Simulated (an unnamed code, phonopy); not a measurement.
Computed results, one entry a study.

AgBi2 (hypothetical, Fm-3m): thermal expansion from first principles. It takes space group Fm-3m (No. 225, cubic). Conventional cell: a = 6.965 Å, b = 6.965 Å, c = 6.965 Å, α = 90.00°, β = 90.00°, γ = 90.00°. Bi has 4 Ag at 3.02 Å nearest. Ag has 8 Bi at 3.02 Å nearest. Farther neighbours are not listed. The calculation used DFT PBEsol, scalar-relativistic, plane waves, PAW in the unnamed code and phonopy 4.10.0, with cutoff 487.2 eV, 10×10×10 k-mesh, Methfessel-Paxton occupations, smearing width 0.15 eV, highest temperature 750 K, 2×2×2 q-mesh in one of its runs. The settings of these figures are PBEsol, 487.2 eV, k 10×10×10, q 2×2×2, the volume expansion coefficient at 298 K is 51.30 1e-6/K and the C_P at 298 K is 25.71 J/mol-atom/K. The entropy at 298 K is 53.86 J/mol-atom/K. The isothermal bulk modulus at 298 K is 59.44 GPa and the Grüneisen parameter at 298 K is 2.107. The volume at 298 K is 28.58 Å³/atom and the principal linear expansion coefficients at 298 K are 17.1, 17.1, 17.1 1e-6/K. It took 8 runs, 28 min in all on 4 threads of Arm Neoverse V2, shared host (the runs of this entry). Near room temperature AgBi2 (hypothetical) expands by 51.3 × 10⁻⁶/K in volume by PBEsol, with C_P = 25.7 J/(mol K) per mole of atoms and B_T = 59.4 GPa. The q-mesh is coarse, and the expansion can converge slowly with it. The structure was built from a prototype and need not be the compound's stable phase. The program's warnings: thermal expansion settings. C_P at room temperature is 103 % of the classical 3R an atom; C_V is 100 %, and the rest is expansion work. In this metal the study includes the electrons' free energy, which adds a term that grows with temperature, so the heat capacities need not level off at 3R.

```
Bi Ag
1.0
     0.00000    3.48270    3.48270
     3.48270    0.00000    3.48270
     3.48270    3.48270    0.00000
Bi Ag
2 1
Cartesian
  1.7414 1.7414 1.7414
  5.2241 5.2241 5.2241
  0.0000 0.0000 0.0000
```

[Logs are printed without paths, hosts, clocks, repeated set-up lines and the standing remarks that a program may print on its own settings, such as how far it seeks lower states.]

[Hosts, paths, dates, database ids (printed as entryN), source tags and the programs' standing remarks are cut or masked in the printed files.]

[A step with changed settings may run another functional than the one named; its input shows which.]
